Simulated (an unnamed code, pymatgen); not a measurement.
## What cell gives these lines?

A single-phase powder gives the lines below with neutrons of λ = 2.52 Å (absorption by B left out). Its formula is AlB4W3. Its calculated density is 12.51 g/cm³.

The pattern is calculated, not measured: kinematic powder neutron diffraction, constant wavelength, bound coherent scattering lengths of natural elements, Lorentz factor 1/(sin² θ cos θ), nuclear scattering alone (pymatgen; isotropic B of 0.24 Å² (W), 0.53 Å² (Al) and 0.67 Å² (B)). Listed are lines of intensity 1 or more between 0° and 150°.

| 2θ (°) | I |
| --- | --- |
| 17.254 | 57.2 |
| 34.915 | 9.9 |
| 46.622 | 12.1 |
| 50.073 | 5.4 |
| 60.879 | 2.3 |
| 69.301 | 9.1 |
| 72.034 | 80.3 |
| 73.631 | 83.7 |
| 73.739 | 5.2 |
| 74.832 | 6.8 |
| 80.011 | 100.0 |
| 91.901 | 2.5 |
| 93.058 | 51.2 |
| 97.180 | 5.0 |
| 104.641 | 66.6 |
| 107.323 | 5.8 |
| 109.476 | 65.8 |
| 111.502 | 55.8 |
| 112.236 | 5.8 |
| 115.642 | 4.0 |
| 117.280 | 75.4 |
| 120.891 | 4.0 |
| 130.286 | 7.7 |
| 133.757 | 4.3 |
| 140.005 | 3.9 |

**Task.** Index the lines, give the cell and say what the absences tell of the space group.

A cell with orthorhombic axes accounts for every line: 1/d² = h²/a² + k²/b² + l²/c². Least squares over the listed lines gives 1/a² = 0.104987, 1/b² = 0.098636 and 1/c² = 0.014172 Å⁻².

| 2θ (°) | 1/d² obs | hkl | 1/d² calc |
| --- | --- | --- | --- |
| 17.254 | 0.01417 | 001 | 0.01417 |
| 34.915 | 0.05669 | 002 | 0.05669 |
| 46.622 | 0.09864 | 010 | 0.09864 |
| 50.073 | 0.11281 | 011 | 0.11281 |
| 60.879 | 0.16167 | 102 | 0.16168 |
| 69.301 | 0.20362 | 110 | 0.20362 |
| 72.034 | 0.21780 | 111 | 0.21779 |
| 73.631 | 0.22618 | 013 | 0.22618 |
| 73.739 | 0.22675 | 004 | 0.22675 |
| 74.832 | 0.23254 | 103 | 0.23254 |
| 80.011 | 0.26031 | 112 | 0.26031 |
| 91.901 | 0.32539 | 014 | 0.32539 |
| 93.058 | 0.33174 | 104 | 0.33174 |
| 97.180 | 0.35430 | 005 | 0.35430 |
| 104.641 | 0.39455 | 020 | 0.39454 |
| 107.323 | 0.40872 | 021 | 0.40872 |
| 109.476 | 0.41995 | 200 | 0.41995 |
| 111.502 | 0.43038 | 114 | 0.43038 |

(The table shows the first 18 lines; the rest index alike.) Cell: a = 3.0863 Å, b = 3.1841 Å, c = 8.4001 Å; volume 82.5 Å³. The axes may be named in another order, which changes the symbols below.

In the true structure no condition holds for general hkl: the lattice is primitive. The space group sets no further condition on zones or rows. Absences alone leave P222, P2mm, Pm2m, Pmm2 and Pmmm; intensities must choose among them. The listed lines don't settle it: they also obey conditions that the true group lacks (for one, h00: h=2n), since the lines that break them are weak, overlapped or out of range. Groups such as P2_122, each with conditions of its own, can't be excluded from this list.

Z = ρV/(1.6605 M) = 12.51 × 82.5/(1.6605 × 621.75) = 1.00, so Z = 1.

Structure used (AlB₄W₃, Pmmm (no. 47)):

```
site  atom    x    y       z
  1b     W  1/2    0       0
  2q     W    0    0  0.6968
  1h    Al  1/2  1/2     1/2
  2r     B    0  1/2  0.8933
  2t     B  1/2  1/2  0.7777
```

A made-up structure: cell and coordinates come from a PBE relaxation of a made-up starting structure.

Wall times of the underlying runs (AlB4W3), all on 4 threads of Arm Neoverse V2, shared host:

| program | run | level | atoms | k-mesh | cutoff | wall time |
| --- | --- | --- | --- | --- | --- | --- |
| pymatgen | neutron powder pattern | – | – | – | – | 1.3 s |
| unnamed code | cell relaxation | PBE | 8 | 8×8×3 | 420 eV | 20 s |

[Logs are printed without paths, hosts, clocks, repeated set-up lines and the standing remarks that a program may print on its own settings, such as how far it seeks lower states.]

[A formula made up here can match a known compound.]
